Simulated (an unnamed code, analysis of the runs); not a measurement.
# From contact to tunnelling in a linear Be-F chain, part 4 of 5

Wanted: the passage from contact to tunnelling in a linear Be-F chain.

unnamed code; DFT PBE, plane waves, PAW; relaxation of a chain's period (the session's first sound run).

So far, conductance of the junction (G₀): step 4 (transmission, stretch of the bond -0.2 Å) 0.974; step 5 (stretch of the bond 0.3 Å) 0.916; step 7 (stretch of the bond 0.7 Å) 0.630; step 8 (stretch of the bond 1.2 Å) 0.320; step 9 (stretch of the bond 1.8 Å) 0.120.

## 10. Landauer integrals

This step: Landauer integrals over the computed T(E), interpolated linearly between its energies (analysis of the runs above).

Numbers from this step:

* conductance at 300 K, interpolated from T(E): 0.1204 G₀
* thermopower at 300 K: 7.065 μV/K
* Lorenz number over L0: 0.9908

T(E) held rigid; rough near sharp steps of T(E). The conductance at 300 K by shift of the leads' level:

shift of the leads' level (eV), log10 conductance at 300 K (G₀) and a bar from the least value:
```
    -1.10       -2.8 
    -0.95       -1.7 #################
    -0.85       -1.3 ########################
    -0.70       -0.9 #############################
    -0.60       -0.9 ##############################
    -0.45       -0.9 ##############################
    -0.30       -0.9 ##############################
    -0.20       -0.9 ##############################
    -0.05       -0.9 #############################
     0.10       -1.0 ############################
     0.20       -1.0 ############################
     0.35       -1.1 ##########################
     0.45       -1.1 ##########################
     0.60       -1.2 #########################
     0.75       -1.2 #########################
     0.85       -1.2 #########################
     1.00       -1.2 ##########################
     1.15       -1.1 ##########################
     1.25       -1.1 ###########################
     1.40       -1.0 ###########################
     1.50       -1.0 ###########################
     1.65       -1.0 ############################
```

T(E) held rigid; rough near sharp steps of T(E). Thermopower at 300 K against shift of the leads' level:

```
shift of the leads' level (eV)  thermopower at 300 K (μV/K)
                         -1.10                         -194
                         -1.05                         -142
                         -0.95                        -91.8
                         -0.90                        -74.6
                         -0.80                        -43.0
                         -0.75                        -28.7
                         -0.65                        -8.64
                         -0.60                        -3.73
                         -0.50                       -0.756
                         -0.45                       -0.725
                         -0.35                       -0.565
                         -0.30                      -0.0218
                         -0.20                         2.00
                         -0.15                         3.29
                         -0.05                         5.93
                          0.00                         7.06
                          0.10                         8.63
                          0.15                         8.99
                          0.25                         8.86
                          0.30                         8.41
                          0.40                         6.94
                          0.45                         6.00
                          0.55                         3.90
                          0.60                         2.80
                          0.70                        0.650
                          0.75                       -0.365
                          0.85                        -2.18
                          0.90                        -2.95
                          1.00                        -4.16
                          1.05                        -4.57
                          1.15                        -4.96
                          1.20                        -4.94
                          1.30                        -4.46
                          1.35                        -4.01
                          1.45                        -2.76
                          1.50                        -1.99
                          1.60                       -0.225
                          1.65                        0.759
```

The two levels move by half the bias each and T(E) is held rigid. The current from the zero-bias T(E) by bias:

```
bias (V)  current from the zero-bias T(E) (μA)
   0.000                                     0
   0.100                                 0.932
   0.200                                  1.86
   0.300                                  2.78
   0.400                                  3.69
   0.500                                  4.58
   0.600                                  5.45
   0.700                                  6.31
   0.800                                  7.14
   0.900                                  7.96
   1.000                                  8.76
   1.100                                  9.56
   1.200                                  10.3
   1.300                                  11.1
   1.400                                  11.8
   1.500                                  12.5
   1.600                                  13.1
   1.700                                  13.6
   1.800                                  14.1
   1.900                                  14.4
   2.000                                  14.7
```

The thermopower is 7.06 μV/K. The Lorenz ratio is 0.99, where the Wiedemann-Franz law gives 1. Moving the level by up to 0.1 eV either way gives 4.6 to 8.6 μV/K.

## 11. Transmission between the leads, stretch of the bond 2.5 Å

This step: DFT PBE, plane waves, PAW; transmission of a junction in a chain (unnamed code).

The bond is now opened by 2.5 Å, the other bonds kept.

The cell differs from the one that the last finished run ended in (c 26.500 → 27.200 Å).

input.yaml

```yaml
crystal:
  lattice:
    - [7.5, 0.0, 0.0]
    - [0.0, 7.5, 0.0]
    - [0.0, 0.0, 27.200442222]
  atoms:
    - { symbol: Be, position: [0.5, 0.5, 0.0] }
    - { symbol: F, position: [0.5, 0.5, 0.056755608] }
    - { symbol: Be, position: [0.5, 0.5, 0.113511216] }
    - { symbol: F, position: [0.5, 0.5, 0.170266824] }
    - { symbol: Be, position: [0.5, 0.5, 0.227022432] }
    - { symbol: F, position: [0.5, 0.5, 0.28377804] }
    - { symbol: Be, position: [0.5, 0.5, 0.340533649] }
    - { symbol: F, position: [0.5, 0.5, 0.397289257] }
    - { symbol: Be, position: [0.5, 0.5, 0.545955135] }
    - { symbol: F, position: [0.5, 0.5, 0.602710743] }
    - { symbol: Be, position: [0.5, 0.5, 0.659466351] }
    - { symbol: F, position: [0.5, 0.5, 0.71622196] }
    - { symbol: Be, position: [0.5, 0.5, 0.772977568] }
    - { symbol: F, position: [0.5, 0.5, 0.829733176] }
    - { symbol: Be, position: [0.5, 0.5, 0.886488784] }
    - { symbol: F, position: [0.5, 0.5, 0.943244392] }
kpoints:
  mp_grid: { grid: [1, 1, 5] }
scf:
  occupations: { method: fermi_dirac, width: 0.05 }
hamiltonian:
  xc: pbe
output:
  transmission:
    e_range: [-2, 2]
    de: 0.035
    kmesh: [1, 1]
    reduced_basis: true
    leads: [[14, 0]]
  dos: { projected: true, e_range: [-4, 3] }
  write_potential: true
  write_density: true
  volumetric_format: npy
```

On the command line:

```bash
> dft run input.yaml --threads 4 --pin off --max-ram 8192MiB --backend cpu --events-out ev --progress --plain --runs-dir out
```

Numbers of over 12 decimals in the logs are rounded to 6 here.

Output:

```text
[...]
Crystal: 16 atoms, lattice volume = 1530.025 Å³
Basis set: ecut = 420 eV, 29915 PW (Γ)
Bands: 52, of which v1, the nominal top of the filled ones, is band 36 counted from 1 (35 counted from 0)
Symmetry: 8 space group operations
[...]
k-points: 3 of 5 (time reversal used)
[...]
basis      : 497 plane waves across, 34 finite elements along
  points     : 1, standing for a mesh of 1 x 1
[...]
filled         : 28.8 meV over the level at which it is neutral
    channels       : 1.000000e0 a spin
[...]
junction   : crystal 0 to crystal 0, -0.29 to 23.82 Å
    transmission   : 3.349633e-2 a spin
[...]
conductance    : 4.5813e12 S/m² at 300 K (4.5779e12 on every other energy)
[...]
resistance     : 2.1102e-1 Ω µm² beyond half of each lead's own
[key lines of the parts left out:]
SCF converged after 11 iterations
Free energy (F): -7200.298161 eV
Fermi energy:    -2.230811 eV
```

Elapsed: 33 s, on 4 threads of Arm Neoverse V1, shared host; peak memory 1.5 GiB; 2 min of CPU time.

The conductance is 0.0333 G₀, with 1 channel a spin open in the lead. The conductance is 0.28 times that of the last run that gave one. The lead's Hamiltonian steps by 176.9 meV, which the program calls too much for a lead. The largest term of the program's error estimate is 33 %.

## 12. The open system, stretch of the bond 3.3 Å

The bond is now opened by 3.3 Å, the other bonds kept.

The cell differs from the one that the last finished run ended in (c 27.200 → 28.000 Å).

input.yaml, the sections that differ from step 11:

```yaml
crystal:
  lattice:
    - [7.5, 0.0, 0.0]
    - [0.0, 7.5, 0.0]
    - [0.0, 0.0, 28.000442222]
  atoms:
    - { symbol: Be, position: [0.5, 0.5, 0.0] }
    - { symbol: F, position: [0.5, 0.5, 0.055134045] }
    - { symbol: Be, position: [0.5, 0.5, 0.11026809] }
    - { symbol: F, position: [0.5, 0.5, 0.165402135] }
    - { symbol: Be, position: [0.5, 0.5, 0.22053618] }
    - { symbol: F, position: [0.5, 0.5, 0.275670225] }
    - { symbol: Be, position: [0.5, 0.5, 0.330804269] }
    - { symbol: F, position: [0.5, 0.5, 0.385938314] }
    - { symbol: Be, position: [0.5, 0.5, 0.558927641] }
    - { symbol: F, position: [0.5, 0.5, 0.614061686] }
    - { symbol: Be, position: [0.5, 0.5, 0.669195731] }
    - { symbol: F, position: [0.5, 0.5, 0.724329775] }
    - { symbol: Be, position: [0.5, 0.5, 0.77946382] }
    - { symbol: F, position: [0.5, 0.5, 0.834597865] }
    - { symbol: Be, position: [0.5, 0.5, 0.88973191] }
    - { symbol: F, position: [0.5, 0.5, 0.944865955] }
# kpoints, scf, hamiltonian, output: as in step 11
```

Output:

```text
[...]
Crystal: 16 atoms, lattice volume = 1575.025 Å³
Basis set: ecut = 420 eV, 30805 PW (Γ)
Bands: 52, of which v1, the nominal top of the filled ones, is band 36 counted from 1 (35 counted from 0)
Symmetry: 8 space group operations
[...]
k-points: 3 of 5 (time reversal used)
[...]
basis      : 497 plane waves across, 35 finite elements along
  points     : 1, standing for a mesh of 1 x 1
[...]
filled         : 29.4 meV over the level at which it is neutral
    channels       : 1.000000e0 a spin
[...]
junction   : crystal 0 to crystal 0, -0.29 to 24.62 Å
    transmission   : 6.998254e-3 a spin
[...]
conductance    : 9.5763e11 S/m² at 300 K (9.5700e11 on every other energy)
[...]
resistance     : 1.0370e0 Ω µm² beyond half of each lead's own
[key lines of the parts left out:]
SCF converged after 11 iterations
Free energy (F): -7200.295952 eV
Fermi energy:    -2.298488 eV
```

It took 34 s on 4 threads; peak memory 1.5 GiB; 2 min of CPU time.

Table of transmission, one spin by energy, zero at the Fermi level:

```
energy (eV)  transmission, one spin
     -2.000                       0
     -1.790                       0
     -1.615                       0
     -1.405                       0
     -1.195                       0
     -0.985                  2.6e-4
     -0.810                 0.00213
     -0.600                 0.00587
     -0.390                 0.00701
     -0.215                 0.00753
     -0.005                 0.00700
      0.205                 0.00571
      0.415                 0.00480
      0.590                 0.00457
      0.800                 0.00493
      1.010                 0.00599
      1.185                 0.00739
      1.395                 0.00939
      1.605                  0.0110
      1.745                  0.0114
      1.815                  0.0113
```

The conductance is 0.00695 G₀, with 1 channel a spin open in the lead. The conductance is 0.21 times that of the last run that gave one. The lead's Hamiltonian steps by 177.8 meV, which the program calls too much for a lead. The largest term of the program's error estimate is 27 %.

## 13. The open system, stretch of the bond 4.2 Å

The bond is now opened by 4.2 Å, the other bonds kept.

The cell differs from the one that the last finished run ended in (c 28.000 → 28.900 Å).

input.yaml, the sections that differ from step 12:

```yaml
crystal:
  lattice:
    - [7.5, 0.0, 0.0]
    - [0.0, 7.5, 0.0]
    - [0.0, 0.0, 28.900442222]
  atoms:
    - { symbol: Be, position: [0.5, 0.5, 0.0] }
    - { symbol: F, position: [0.5, 0.5, 0.053417094] }
    - { symbol: Be, position: [0.5, 0.5, 0.106834188] }
    - { symbol: F, position: [0.5, 0.5, 0.160251282] }
    - { symbol: Be, position: [0.5, 0.5, 0.213668376] }
    - { symbol: F, position: [0.5, 0.5, 0.26708547] }
    - { symbol: Be, position: [0.5, 0.5, 0.320502564] }
    - { symbol: F, position: [0.5, 0.5, 0.373919658] }
    - { symbol: Be, position: [0.5, 0.5, 0.572663248] }
    - { symbol: F, position: [0.5, 0.5, 0.626080342] }
    - { symbol: Be, position: [0.5, 0.5, 0.679497436] }
    - { symbol: F, position: [0.5, 0.5, 0.73291453] }
    - { symbol: Be, position: [0.5, 0.5, 0.786331624] }
    - { symbol: F, position: [0.5, 0.5, 0.839748718] }
    - { symbol: Be, position: [0.5, 0.5, 0.893165812] }
    - { symbol: F, position: [0.5, 0.5, 0.946582906] }
# kpoints, scf, hamiltonian, output: as in step 12
```

Output:

```text
[...]
Crystal: 16 atoms, lattice volume = 1625.650 Å³
Basis set: ecut = 420 eV, 31777 PW (Γ)
Bands: 52, of which v1, the nominal top of the filled ones, is band 36 counted from 1 (35 counted from 0)
Symmetry: 8 space group operations
[...]
k-points: 3 of 5 (time reversal used)
[...]
basis      : 497 plane waves across, 36 finite elements along
  points     : 1, standing for a mesh of 1 x 1
[...]
filled         : 29.6 meV over the level at which it is neutral
    channels       : 1.000000e0 a spin
[...]
junction   : crystal 0 to crystal 0, -0.29 to 25.52 Å
    transmission   : 1.125201e-3 a spin
[...]
conductance    : 1.5410e11 S/m² at 300 K (1.5402e11 on every other energy)
[...]
resistance     : 6.4821e0 Ω µm² beyond half of each lead's own
[key lines of the parts left out:]
SCF converged after 10 iterations
Free energy (F): -7200.294532 eV
Fermi energy:    -2.367392 eV
```

Elapsed: 34 s, on 4 threads; peak memory 1.5 GiB; 2 min of CPU time.

The conductance is 0.00112 G₀, with 1 channel a spin open in the lead. The conductance is 0.16 times that of the last run that gave one. The lead's Hamiltonian steps by 177.6 meV, which the program calls too much for a lead. The largest term of the program's error estimate is 19 %.

## 14. Comparing the runs

Times are for 4 threads of Arm Neoverse V1, shared host. The series side by side:

```
no.  stretch of the bond (Å)  conductance at 300 K (G₀)  time  memory (GiB)
  1                     -0.2                     0.9735  31 s           1.4
  2                      0.3                     0.9163  31 s           1.4
  3                      0.7                     0.6303  31 s           1.4
  4                      1.2                     0.3200  31 s           1.4
  5                      1.8                     0.1205  31 s           1.4
  6                      2.5                    0.03326  33 s           1.5
  7                      3.3                   0.006952  34 s           1.5
  8                      4.2                   0.001119  34 s           1.5
```

The runs together. Table of transmission by energy, zero at the Fermi level:

```
energy (eV)   -0.2    0.3     1.2     1.8      3.3      4.2
     -2.000      0      0       0       0        0        0
     -1.790      0      0       0       0        0        0
     -1.615      0      0       0       0        0        0
     -1.405      0      0       0       0        0        0
     -1.195      0      0       0       0        0        0
     -0.985  0.954  0.895  0.0621  0.0102   2.6e-4   3.0e-5
     -0.810  0.957  0.933   0.319  0.0737  0.00213   2.7e-4
     -0.705  0.956  0.917   0.383   0.120  0.00435   5.7e-4
     -0.600  0.958  0.909   0.373   0.135  0.00587   8.1e-4
     -0.390  0.968  0.917   0.359   0.137  0.00701  0.00103
     -0.285  0.972  0.922   0.359   0.139  0.00740  0.00112
     -0.215  0.974  0.924   0.356   0.138  0.00753  0.00116
     -0.005  0.974  0.917   0.322   0.121  0.00700  0.00113
      0.205  0.967  0.894   0.262  0.0947  0.00571   9.6e-4
      0.415  0.958  0.864   0.212  0.0748  0.00480   8.5e-4
      0.590  0.950  0.844   0.189  0.0666  0.00457   8.5e-4
      0.800  0.946  0.833   0.181  0.0652  0.00493   9.8e-4
      1.010  0.947  0.837   0.189  0.0710  0.00599  0.00126
      1.185  0.949  0.846   0.204  0.0797  0.00739  0.00164
      1.395  0.951  0.855   0.223  0.0908  0.00939  0.00222
      1.500   1.22  0.954   0.229  0.0946   0.0103  0.00252
      1.605   1.17   1.14   0.230  0.0961   0.0110  0.00278
      1.710  0.972   1.48   0.225  0.0949   0.0113  0.00296
      1.815  0.939  0.832   0.215  0.0907   0.0113  0.00304
```

## 15. Fit

This step: exponential fit of the tunnelling conductance (analysis of the runs above).

A straight line through the logarithm tests for exponential decay.

Conductance of the junction against stretch of one bond:

```
stretch of one bond (Å)  conductance of the junction (G₀)
                  1.800                             0.120
                  2.500                            0.0333
                  3.300                           0.00695
                  4.200                           0.00112
```

Least-squares line through the logarithm of the conductance of the junction (ln values against stretch of one bond). The fit:

```
 slope  intercept  r.m.s. residual  points
-1.953      1.439          0.03742       4
```

By hand, from the two widest gaps: β = ln(0.00695 / 0.00112) / 0.9 Å = 2.03 per Å. With G ∝ exp(−2κd), κ = 1.015 Å⁻¹, and a flat barrier of ħ²κ²/2m = 3.81 eV·Å² × κ² = 3.92 eV would give it.

(Continued in part 5 of 5.)

[Logs are printed without paths, hosts, clocks, repeated set-up lines and the standing remarks that a program may print on its own settings, such as how far it seeks lower states.]

[Hosts, paths, dates, database ids (printed as entryN), source tags and the programs' standing remarks are cut or masked in the printed files.]
